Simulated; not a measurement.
**F on Ta(110): change of the work function**

How does F on the hollow site change the work function of Ta(110) as the layer fills?

Method: plane-wave DFT, PBE-D3(BJ), built-in PAW, in the first sound run; inputs show where later runs differ.

This is a report of a sequence of runs, with most program output left out.

## Step 1: Set-up

The cell holds 4 atoms: 4 Ta. Cell: a = 2.867 Å, b = 2.867 Å, c = 25.022 Å, α = 90.0°, β = 90.0°, γ = 70.5°. Vacuum lies along c.

## Step 2: The clean slab

The bare slab comes first, as the zero from which every change is counted. The two lowest layers are held at bulk places and the upper ones relax. The dipole correction removes the false field that a one-sided slab makes across the periodic vacuum, so each face gets a flat vacuum level of its own.

input.yaml reads:

```yaml
crystal:
  lattice:
    - [2.3405234457, -1.655, 0.0]
    - [2.3405234457, 1.655, 0.0]
    - [0.0, 0.0, 25.0215703372]
  atoms:
    - { symbol: Ta, position: [0.0, 0.0, 0.3596896549] }
    - { symbol: Ta, position: [0.5, 0.5, 0.453229885] }
    - { symbol: Ta, position: [0.0, 0.0, 0.546770115] }
    - { symbol: Ta, position: [0.5, 0.5, 0.6403103451] }
kpoints:
  mp_grid: { grid: [11, 11, 1] }
hamiltonian:
  xc: pbe
  dispersion: d3bj
scf:
  occupations: { method: fermi_dirac, width: 0.1 }
  convergence: { dr2_threshold: 1.0e-08 }
efield:
  axis: 3
  dipole_correction: true
  ramp_position: 0.97
  ramp_width: 0.06
relax:
  f_tol: 0.02
  max_steps: 60
  constraints: [{ sites: [0, 1] }]
output:
  write_potential: true
  write_density: true
  volumetric_format: npy
```

Command:

```console
dft run input.yaml --threads 4 --pin off --max-ram 6144MiB --backend cpu --events-out ev --progress --plain --runs-dir out
```

The job ended after 64 s (4 threads of Arm Neoverse N1, shared host; peak memory 0.54 GiB).

The steps of the relaxation:

| step | energy less that of the first step (eV) | largest force component (eV/Å) |
| --- | --- | --- |
| 1 | 0.0000 | 0.5566 |
| 2 | -0.0175 | 0.5943 |
| 3 | -0.0362 | 0.0919 |
| 4 | -0.0364 | 0.0442 |
| 5 | -0.0369 | 0.0016 |

The run keeps the 4 symmetry operations that it works with, so distortions that break them were not tested.

The atoms that moved most (Å):

| atom | dx | dy | dz | length |
| --- | --- | --- | --- | --- |
| Ta4 | 0.000 | 0.000 | -0.141 | 0.141 |
| Ta3 | 0.000 | 0.000 | -0.032 | 0.032 |

The relaxed structure:

```xyz
4
Lattice="2.3405 -1.6550 0.0000 2.3405 1.6550 0.0000 0.0000 0.0000 25.0216" Properties=species:S:1:pos:R:3
Ta    0.0000    0.0000    9.0000
Ta    2.3405    0.0000   11.3405
Ta    0.0000    0.0000   13.6494
Ta    2.3405    0.0000   15.8802
```

This step gave:

```
energy at zero smearing        : -39728.6125 eV
work function, upper face      : 4.756 eV
work function, lower face      : 4.825 eV
dipole along the normal        : 0.002952 e·Å
step between the vacuum levels : -0.06894 eV
```

Running mean over 2.341 Å of the planar mean; the ramp of the sawtooth is left out. Electron's electrostatic potential energy less the Fermi level against z:

| z (Å) | electron's electrostatic potential energy less the Fermi level (eV) |
| --- | --- |
| 3.5 | 4.82 |
| 4.0 | 4.82 |
| 4.5 | 4.82 |
| 5.0 | 4.81 |
| 5.5 | 4.76 |
| 6.0 | 4.63 |
| 6.5 | 4.22 |
| 7.0 | 2.96 |
| 7.5 | -0.237 |
| 8.0 | -5.20 |
| 8.5 | -8.91 |
| 9.0 | -10.1 |
| 9.5 | -10.1 |
| 10.0 | -10.0 |
| 10.5 | -10.00 |
| 11.0 | -9.99 |
| 11.5 | -10.0 |
| 12.0 | -10.2 |
| 12.5 | -10.3 |
| 13.0 | -10.2 |
| 13.5 | -10.1 |
| 14.0 | -10.4 |
| 14.5 | -10.9 |
| 15.0 | -11.0 |
| 15.5 | -10.6 |
| 16.0 | -10.1 |
| 16.5 | -8.28 |
| 17.0 | -4.03 |
| 17.5 | 0.706 |
| 18.0 | 3.34 |
| 18.5 | 4.30 |
| 19.0 | 4.61 |
| 19.5 | 4.71 |
| 20.0 | 4.74 |
| 20.5 | 4.75 |
| 21.0 | 4.76 |
| 21.5 | 4.76 |

The relaxation took 5 steps and lowered the energy by 0.037 eV; the largest force on the free atoms ends at 0.0016 eV/Å.

The work function of the upper face is 4.76 eV.

## Step 3: The covered slab, k-mesh 6×6×1, coverage 0.25 ML

System of this step: Ta16F (F/Ta(110)). The cell holds 17 atoms: 16 Ta and 1 F. Cell: a = 5.733 Å, b = 5.733 Å, c = 26.499 Å, α = 90.0°, β = 90.0°, γ = 70.5°. Vacuum lies along c.

The clean slab as it ended is repeated in the plane and the adsorbate is set on one face; the cell's size fixes the coverage, and the k-mesh shrinks with it to keep the sampling density about even. Adsorbate and upper layers relax, since the dipole depends on the height.

input.yaml reads:

```yaml
crystal:
  lattice:
    - [4.6810468914, -3.31, 0.0]
    - [4.6810468914, 3.31, 0.0]
    - [0.0, 0.0, 26.4987843916]
  atoms:
    - { symbol: Ta, position: [0.0, 0.0, 0.3396382214] }
    - { symbol: Ta, position: [0.25, 0.25, 0.4279639126] }
    - { symbol: Ta, position: [0.0, 0.0, 0.5150937025] }
    - { symbol: Ta, position: [0.25, 0.25, 0.5992799211] }
    - { symbol: Ta, position: [0.0, 0.5, 0.3396382214] }
    - { symbol: Ta, position: [0.25, 0.75, 0.4279639126] }
    - { symbol: Ta, position: [0.0, 0.5, 0.5150937025] }
    - { symbol: Ta, position: [0.25, 0.75, 0.5992799211] }
    - { symbol: Ta, position: [0.5, 0.0, 0.3396382214] }
    - { symbol: Ta, position: [0.75, 0.25, 0.4279639126] }
    - { symbol: Ta, position: [0.5, 0.0, 0.5150937025] }
    - { symbol: Ta, position: [0.75, 0.25, 0.5992799211] }
    - { symbol: Ta, position: [0.5, 0.5, 0.3396382214] }
    - { symbol: Ta, position: [0.75, 0.75, 0.4279639126] }
    - { symbol: Ta, position: [0.5, 0.5, 0.5150937025] }
    - { symbol: Ta, position: [0.75, 0.75, 0.5992799211] }
    - { symbol: F, position: [0.42, 0.42, 0.6603617786] }
kpoints:
  mp_grid: { grid: [6, 6, 1] }
hamiltonian:
  xc: pbe
  dispersion: d3bj
scf:
  occupations: { method: fermi_dirac, width: 0.1 }
  convergence: { dr2_threshold: 1.0e-08 }
efield:
  axis: 3
  dipole_correction: true
  ramp_position: 0.97
  ramp_width: 0.06
relax:
  f_tol: 0.02
  max_steps: 60
  constraints: [{ sites: [0, 1, 4, 5, 8, 9, 12, 13] }]
output:
  bader: true
  dos: { projected: true, e_range: [-8, 4] }
  write_potential: true
  write_density: true
  volumetric_format: npy
  elf: true
```

The job ended after 15 min (4 threads; peak memory 2.9 GiB).

This run has no spin polarisation although its electron count is odd.

Relaxation path:

| step | energy less that of the first step (eV) | largest force component (eV/Å) |
| --- | --- | --- |
| 1 | 0.0000 | 1.3121 |
| 2 | -0.0657 | 1.4673 |
| 3 | -0.2409 | 0.2253 |
| 4 | -0.2535 | 0.1507 |
| 5 | -0.2618 | 0.1007 |
| 6 | -0.2661 | 0.0429 |
| 7 | -0.2652 | 0.0770 |
| 8 | -0.2668 | 0.0082 |

Relaxation step 7 was tried and not accepted.

The run keeps the 2 symmetry operations that it works with, so distortions that break them were not tested.

The atoms that moved most (Å):

| atom | dx | dy | dz | length |
| --- | --- | --- | --- | --- |
| F17 | 0.135 | 0.000 | -0.201 | 0.242 |
| Ta16 | 0.043 | 0.000 | -0.085 | 0.096 |
| Ta12 | -0.007 | -0.041 | 0.066 | 0.078 |
| Ta8 | -0.007 | 0.041 | 0.066 | 0.078 |
| Ta4 | -0.076 | 0.000 | 0.010 | 0.076 |
| Ta15 | -0.002 | 0.000 | 0.030 | 0.030 |
| Ta7 | -0.007 | -0.009 | -0.012 | 0.016 |
| Ta11 | -0.007 | 0.009 | -0.012 | 0.016 |

Final coordinates:

```cif
data_structure
_symmetry_space_group_name_H-M 'P 1'
_symmetry_Int_Tables_number 1
_cell_length_a 5.7331
_cell_length_b 5.7331
_cell_length_c 26.4988
_cell_angle_alpha 90.000
_cell_angle_beta 90.000
_cell_angle_gamma 70.529
_cell_volume 821.16
loop_
_atom_site_label
_atom_site_type_symbol
_atom_site_fract_x
_atom_site_fract_y
_atom_site_fract_z
_atom_site_occupancy
Ta1 Ta 0.00000 0.00000 0.33964 1
Ta2 Ta 0.25000 0.25000 0.42796 1
Ta3 Ta 0.99955 0.99955 0.51475 1
Ta4 Ta 0.24191 0.24191 0.59966 1
Ta5 Ta 0.00000 0.50000 0.33964 1
Ta6 Ta 0.25000 0.75000 0.42796 1
Ta7 Ta 0.00057 0.49798 0.51464 1
Ta8 Ta 0.24305 0.75549 0.60177 1
Ta9 Ta 0.50000 0.00000 0.33964 1
Ta10 Ta 0.75000 0.25000 0.42796 1
Ta11 Ta 0.49798 0.00057 0.51464 1
Ta12 Ta 0.75549 0.24305 0.60177 1
Ta13 Ta 0.50000 0.50000 0.33964 1
Ta14 Ta 0.75000 0.75000 0.42796 1
Ta15 Ta 0.49981 0.49981 0.51622 1
Ta16 Ta 0.75463 0.75463 0.59606 1
F17 F 0.43442 0.43442 0.65279 1
```

This step gave:

```
energy at zero smearing        : -159724.6326 eV
work function, upper face      : 4.504 eV
work function, lower face      : 4.814 eV
dipole along the normal        : 0.05301 e·Å
step between the vacuum levels : -0.3095 eV
```

Running mean over 2.341 Å of the planar mean; the ramp of the sawtooth is left out. The electron's electrostatic potential energy less the Fermi level by z:

| z (Å) | electron's electrostatic potential energy less the Fermi level (eV) |
| --- | --- |
| 4 | 4.81 |
| 5 | 4.80 |
| 6 | 4.62 |
| 7 | 2.96 |
| 8 | -5.18 |
| 9 | -10.1 |
| 10 | -10.0 |
| 11 | -9.98 |
| 12 | -10.2 |
| 13 | -10.2 |
| 14 | -10.3 |
| 15 | -10.9 |
| 16 | -10.5 |
| 17 | -5.19 |
| 18 | 2.31 |
| 19 | 4.32 |
| 20 | 4.49 |
| 21 | 4.50 |
| 22 | 4.50 |
| 23 | 4.50 |

The density of states has structure finer than the step of the table below, so its rows give means over 0.5 eV, whole bins alone (the curve runs from -8 to 1.98 eV). Peaks (eV: height): -7.22: 33.2, -1.41: 36.7, -1.23: 32.2, -1.11: 42.8, -0.78: 34.0, -0.33: 30.4, 0.00: 28.4.

Table of density of states by energy, zero at the Fermi level; means over each step:

energy (eV), density of states (states/eV a cell) and a bar:
```
     -7.5        8.1 ########
     -7.0        4.8 ####
     -6.5        1.1 
     -6.0        2.0 #
     -5.5        2.4 ##
     -5.0        3.2 ##
     -4.5        5.1 #####
     -4.0        9.2 #########
     -3.5       11.0 ###########
     -3.0       17.4 ##################
     -2.5       11.9 ############
     -2.0        7.8 ########
     -1.5       23.3 #########################
     -1.0       27.5 ##############################
     -0.5       24.9 ###########################
      0.0       21.4 #######################
      0.5       12.0 ############
      1.0       10.8 ###########
      1.5       10.3 ##########
```

Projected DOS per atom over height of the atomic layer and energy from the Fermi level. Layers: Ta4 Ta4 Ta4 Ta4 F from below.

Ten even steps from '_' (0.0 states/eV) to '@' (9.6 states/eV), each cell a mean:
```
__________
__________
__________
..________
........__
::......__
........__
........__
__________
__________
__....____
__....____
__________
__________
__________
__________
__________
__________
__________
__________
________@@
________..
```
Columns: height of the atomic layer (Å) from 9 to 17.3 (not evenly spaced); rows upwards: energy from the Fermi level (eV) from -7.96 to 1.95.

Valence density in the ca plane at fractional y = 0.000, with atoms of Ta within 0.2 Å of it. It is the smooth field of the valence electrons, not physical close to the nuclei.

Ten steps, logarithmic in the rise over the least value, from '0' (0.0 e/Å³) to '9' (4.3 e/Å³), each cell a mean:
```
99985444444589997444433211000000000000000000
88864444444468885444443221000000000000000000
55544444444445554444443221000000000000000000
44444444444444444444443211000000000000000000
56544444444445554444443211000000000000000000
89864444444468885444433211000000000000000000
99985444444589997444333211000000000000000000
99985443344699997544333211000000000000000000
99974444444589996444433211000000000000000000
77654444444457764444443211000000000000000000
44444444444444444444443221000000000000000000
44444444444444444444443321000000000000000000
67654444444457764444443221000000000000000000
99974444444589996444443221000000000000000000
99985443344699997544433221000000000000000000
```
Columns run along c (16.0 Å, from fractional 0.33 to 0.93 of the cell), rows up along a (5.7 Å). Atoms in or near the plane, at fractional coordinates: Ta at (0.34, 0.00), Ta at (0.51, 0.00), Ta at (0.34, 0.50), Ta at (0.51, 0.50).

Electrostatic potential energy in the ca plane at fractional y = 0.000, with atoms of Ta within 0.2 Å of it. With pseudopotentials it is smooth inside the atoms' cores, unlike the true potential.

Ten even steps from '0' (-57 eV) to '9' (8 eV), each cell a mean:
```
00048999999730015899999999999999999999999999
43468999999864347899999999999999999999999999
77789998899987788999889999999999999999999999
88899998899998889998889999999999999999999999
77789998899987788998889999999999999999999999
43468999999864357899999999999999999999999999
00048999999730015899999999999999999999999999
00047999999720005899999999999999999999999999
21258999999741136899999999999999999999999999
65679999999876568999899999999999999999999999
88899998899998889998889999999999999999999999
88899998899998889999889999999999999999999999
65679999999876568999899999999999999999999999
21258999999741136899999999999999999999999999
00047999999720005899999999999999999999999999
```
Columns run along c (16.0 Å, from fractional 0.33 to 0.93 of the cell; values clipped at the 3rd and 97th percentile), rows up along a (5.7 Å). Atoms in or near the plane, at fractional coordinates: Ta at (0.34, 0.00), Ta at (0.51, 0.00), Ta at (0.34, 0.50), Ta at (0.51, 0.50).

ELF in the ca plane at fractional y = 0.000, with atoms of Ta within 0.2 Å of it. It is the smooth field of the valence electrons, not physical close to the nuclei.

Values, 8 rows by 16 columns, each cell a mean:
```
0.58 0.39 0.43 0.41 0.44 0.54 0.38 0.38 0.46 0.38 0.10 0.01 0.00 0.00 0.00 0.00
0.33 0.40 0.35 0.44 0.36 0.29 0.46 0.36 0.44 0.30 0.06 0.01 0.00 0.00 0.00 0.00
0.41 0.37 0.36 0.42 0.33 0.34 0.39 0.33 0.46 0.24 0.04 0.00 0.00 0.00 0.00 0.00
0.49 0.43 0.46 0.41 0.47 0.51 0.35 0.41 0.52 0.27 0.04 0.00 0.00 0.00 0.00 0.00
0.58 0.39 0.43 0.41 0.45 0.55 0.35 0.37 0.51 0.33 0.06 0.00 0.00 0.00 0.00 0.00
0.33 0.40 0.35 0.44 0.35 0.29 0.47 0.35 0.44 0.32 0.07 0.01 0.00 0.00 0.00 0.00
0.40 0.37 0.36 0.43 0.33 0.34 0.46 0.40 0.47 0.36 0.09 0.01 0.00 0.00 0.00 0.00
0.49 0.43 0.45 0.40 0.47 0.50 0.40 0.45 0.50 0.40 0.11 0.01 0.00 0.00 0.00 0.00
```
Columns run along c (16.0 Å, from fractional 0.33 to 0.93 of the cell), rows up along a (5.7 Å). Atoms in or near the plane, at fractional coordinates: Ta at (0.34, 0.00), Ta at (0.51, 0.00), Ta at (0.34, 0.50), Ta at (0.51, 0.50).

The relaxation took 8 steps and lowered the energy by 0.27 eV; the largest force on the free atoms ends at 0.0082 eV/Å.

By hand: a sheet of dipoles makes a step −p/(ε₀A) in the electron's potential. With e/ε₀ = 180.95 V·Å, p = 0.05301 e·Å and A = 30.99 Å², that is −180.95 × (0.05301) / 30.99 = -0.310 eV, and the two vacuum levels of the run differ by -0.310 eV.

The covered face has 4.50 eV, -0.25 eV against the clean one; the bare back face has moved by -0.01 eV, a measure of how thin the slab is.

## Step 4: The covered slab, k-mesh 6×6×1, coverage 0.5 ML

System of this step: Ta8F (F/Ta(110)). The cell holds 18 atoms: 16 Ta and 2 F. Cell: a = 5.733 Å, b = 5.733 Å, c = 26.499 Å, α = 90.0°, β = 90.0°, γ = 70.5°. Vacuum lies along c.

Another coverage, to see how the dipoles act on each other as their distance changes.

input.yaml: that of step 3 with these lines changed.

```diff
@@ -23,2 +23,3 @@
     - { symbol: F, position: [0.42, 0.42, 0.6603617786] }
+    - { symbol: F, position: [0.92, 0.92, 0.6603617786] }
 kpoints:
@@ -46,2 +47 @@
   volumetric_format: npy
-  elf: true
```

The job ended after 9.5 min (4 threads; peak memory 3 GiB; 33 min of CPU time).

The steps of the relaxation:

| step | energy less that of the first step (eV) | largest force component (eV/Å) |
| --- | --- | --- |
| 1 | 0.0000 | 1.3242 |
| 2 | -0.2183 | 1.1007 |
| 3 | -0.3847 | 0.1847 |
| 4 | -0.3917 | 0.0494 |
| 5 | -0.3921 | 0.0137 |

The run keeps the 4 symmetry operations that it works with, so distortions that break them were not tested.

The atoms that moved most (Å):

| atom | dx | dy | dz | length |
| --- | --- | --- | --- | --- |
| F17 | -0.084 | 0.000 | -0.168 | 0.188 |
| F18 | -0.084 | 0.000 | -0.168 | 0.188 |
| Ta16 | -0.071 | 0.000 | -0.029 | 0.077 |
| Ta4 | -0.071 | 0.000 | -0.029 | 0.077 |
| Ta12 | 0.036 | 0.000 | 0.061 | 0.070 |
| Ta8 | 0.036 | 0.000 | 0.061 | 0.070 |
| Ta11 | -0.023 | 0.000 | -0.008 | 0.024 |
| Ta7 | -0.023 | 0.000 | -0.008 | 0.024 |

Final coordinates:

```
Ta F
1.0
     4.68105   -3.31000    0.00000
     4.68105    3.31000    0.00000
     0.00000    0.00000   26.49878
Ta F
16 2
Direct
  0.00000 0.00000 0.33964
  0.25000 0.25000 0.42796
  0.99963 0.99963 0.51561
  0.24238 0.24238 0.59819
  0.00000 0.50000 0.33964
  0.25000 0.75000 0.42796
  0.99755 0.49755 0.51480
  0.25382 0.75382 0.60157
  0.50000 0.00000 0.33964
  0.75000 0.25000 0.42796
  0.49755 0.99755 0.51480
  0.75382 0.25382 0.60157
  0.50000 0.50000 0.33964
  0.75000 0.75000 0.42796
  0.49963 0.49963 0.51561
  0.74238 0.74238 0.59819
  0.41102 0.41102 0.65404
  0.91102 0.91102 0.65404
```

This step gave:

| Property | Result |
| --- | --- |
| energy at zero smearing | -160534.8070 eV |
| work function, upper face | 4.440 eV |
| work function, lower face | 4.798 eV |
| dipole along the normal | 0.06146 e·Å |
| step between the vacuum levels | -0.3589 eV |

The density of states has structure finer than the step of the table below, so its rows give means over 0.25 eV, whole bins alone (the curve runs from -8 to 1.98 eV). Peaks (eV: height): -7.250: 42.6, -7.100: 32.0, -6.980: 53.8, -1.530: 35.6, -1.200: 40.3, -1.050: 47.2, -0.780: 31.4.

The density of states by energy, zero at the Fermi level; means over each step:

| energy (eV) | density of states (states/eV a cell) |
| --- | --- |
| -7.75 | 1.95 |
| -7.50 | 12.9 |
| -7.25 | 15.3 |
| -7.00 | 18.5 |
| -6.75 | 1.16 |
| -6.50 | 1.10 |
| -6.25 | 1.05 |
| -6.00 | 1.56 |
| -5.75 | 2.38 |
| -5.50 | 2.46 |
| -5.25 | 2.24 |
| -5.00 | 1.94 |
| -4.75 | 4.48 |
| -4.50 | 4.38 |
| -4.25 | 8.00 |
| -4.00 | 8.41 |
| -3.75 | 10.6 |
| -3.50 | 9.35 |
| -3.25 | 13.9 |
| -3.00 | 18.4 |
| -2.75 | 15.0 |
| -2.50 | 11.7 |
| -2.25 | 11.8 |
| -2.00 | 8.24 |
| -1.75 | 7.28 |
| -1.50 | 30.2 |
| -1.25 | 27.5 |
| -1.00 | 27.2 |
| -0.75 | 23.7 |
| -0.50 | 24.7 |
| -0.25 | 25.0 |
| 0.00 | 20.9 |
| 0.25 | 15.3 |
| 0.50 | 11.9 |
| 0.75 | 9.05 |
| 1.00 | 10.6 |
| 1.25 | 12.4 |
| 1.50 | 9.53 |
| 1.75 | 10.7 |

Projected DOS per atom over height of the atomic layer and energy from the Fermi level. Layers: Ta4 Ta4 Ta4 Ta4 F2 from below.

Values in states/eV, 22 rows by 5 columns, each cell a mean:
```
0.9 0.5 0.4 0.8 0.1
0.7 0.5 0.5 0.8 0.1
0.8 0.4 0.4 0.6 0.0
1.0 0.6 0.6 0.8 0.1
1.6 1.1 1.0 1.3 0.1
2.1 1.3 1.2 1.4 0.1
1.8 1.5 1.4 1.6 0.1
1.5 1.8 1.9 1.5 0.1
0.5 0.4 0.5 0.5 0.1
0.7 0.6 0.7 0.7 0.1
0.8 1.0 1.1 0.9 0.2
0.8 1.0 1.0 0.6 0.1
0.5 0.8 0.8 0.5 0.1
0.4 0.6 0.6 0.4 0.1
0.3 0.3 0.3 0.2 0.1
0.1 0.1 0.2 0.1 0.0
0.2 0.1 0.2 0.1 0.1
0.1 0.1 0.1 0.0 0.1
0.0 0.1 0.1 0.0 0.1
0.0 0.1 0.1 0.2 3.3
0.0 0.0 0.1 0.6 6.9
0.0 0.0 0.0 0.1 1.0
```
Columns: height of the atomic layer (Å) from 9 to 17.3 (not evenly spaced); rows upwards: energy from the Fermi level (eV) from -7.96 to 1.95.

The relaxation took 5 steps and lowered the energy by 0.39 eV; the largest force on the free atoms ends at 0.014 eV/Å.

The covered face has 4.44 eV, -0.32 eV against the clean one; the bare back face has moved by -0.03 eV, a measure of how thin the slab is.

## Step 5: Adsorbate added, k-mesh 11×11×1, coverage 1 ML

System of this step: Ta4F (F/Ta(110)). The cell holds 5 atoms: 4 Ta and 1 F. Its edges and angles: a = 2.867 Å, b = 2.867 Å, c = 26.499 Å, α = 90.0°, β = 90.0°, γ = 70.5°. Vacuum lies along c.

input.yaml, the sections that differ from step 4:

```yaml
crystal:
  lattice:
    - [2.3405234457, -1.655, 0.0]
    - [2.3405234457, 1.655, 0.0]
    - [0.0, 0.0, 26.4987843916]
  atoms:
    - { symbol: Ta, position: [0.0, 0.0, 0.3396382214] }
    - { symbol: Ta, position: [0.5, 0.5, 0.4279639126] }
    - { symbol: Ta, position: [0.0, 0.0, 0.5150937025] }
    - { symbol: Ta, position: [0.5, 0.5, 0.5992799211] }
    - { symbol: F, position: [0.84, 0.84, 0.6603617786] }
kpoints:
  mp_grid: { grid: [11, 11, 1] }
relax:
  f_tol: 0.02
  max_steps: 60
  constraints: [{ sites: [0, 1] }]
output:
  bader: true
  write_potential: true
  write_density: true
  volumetric_format: npy
# hamiltonian, scf, efield: as in step 4
```

It took 76 s on 4 threads; peak memory 0.58 GiB; 4.9 min of CPU time.

Relaxation path:

| step | energy less that of the first step (eV) | largest force component (eV/Å) |
| --- | --- | --- |
| 1 | 0.0000 | 2.1458 |
| 2 | -0.0527 | 1.9233 |
| 3 | -0.1630 | 0.3962 |
| 4 | -0.1871 | 0.0429 |
| 5 | -0.1875 | 0.0177 |

Forces are held to the 2 operations that the run works with; a distortion that breaks them can't arise in this run.

The atoms that moved most (Å):

| atom | dx | dy | dz | length |
| --- | --- | --- | --- | --- |
| F5 | 0.081 | 0.000 | -0.140 | 0.162 |
| Ta4 | 0.040 | 0.000 | 0.047 | 0.061 |
| Ta3 | -0.010 | 0.000 | -0.008 | 0.012 |

Running mean over 2.341 Å of the planar mean; the ramp of the sawtooth is left out. The electron's electrostatic potential energy less the Fermi level by z:

| z (Å) | electron's electrostatic potential energy less the Fermi level (eV) |
| --- | --- |
| 3.5 | 4.79 |
| 4.0 | 4.79 |
| 4.5 | 4.79 |
| 5.0 | 4.78 |
| 5.5 | 4.73 |
| 6.0 | 4.60 |
| 6.5 | 4.19 |
| 7.0 | 2.94 |
| 7.5 | -0.241 |
| 8.0 | -5.19 |
| 8.5 | -8.89 |
| 9.0 | -10.1 |
| 9.5 | -10.2 |
| 10.0 | -10.1 |
| 10.5 | -10.0 |
| 11.0 | -9.98 |
| 11.5 | -10.0 |
| 12.0 | -10.2 |
| 12.5 | -10.3 |
| 13.0 | -10.1 |
| 13.5 | -9.97 |
| 14.0 | -10.1 |
| 14.5 | -10.4 |
| 15.0 | -10.7 |
| 15.5 | -10.9 |
| 16.0 | -11.7 |
| 16.5 | -11.9 |
| 17.0 | -8.36 |
| 17.5 | -3.41 |
| 18.0 | -0.146 |
| 18.5 | 2.37 |
| 19.0 | 4.21 |
| 19.5 | 4.59 |
| 20.0 | 4.64 |
| 20.5 | 4.65 |
| 21.0 | 4.65 |
| 21.5 | 4.65 |
| 22.0 | 4.65 |
| 22.5 | 4.65 |
| 23.0 | 4.65 |

The relaxation took 5 steps and lowered the energy by 0.19 eV; the largest force on the free atoms ends at 0.018 eV/Å.

The covered face has 4.65 eV, -0.11 eV against the clean one; the bare back face has moved by -0.03 eV, a measure of how thin the slab is.

(Continued in part 2 of 2.)

[Logs are printed without paths, hosts, clocks, repeated set-up lines and the standing remarks that a program may print on its own settings, such as how far it seeks lower states.]

[Hosts, paths, dates, database ids (printed as entryN), source tags and the programs' standing remarks are cut or masked in the printed files.]

[Maps of the electrostatic potential energy from the program leave out the sawtooth potential of an applied field or a dipole correction, so their vacuum need not be flat; planar profiles and work functions include it.]

[The density of states shown here was stored with 400 of the rows of the run's finer table, so its peaks can read low, often by over a quarter, or be missed, and its means over a window can be off by a tenth or more.]
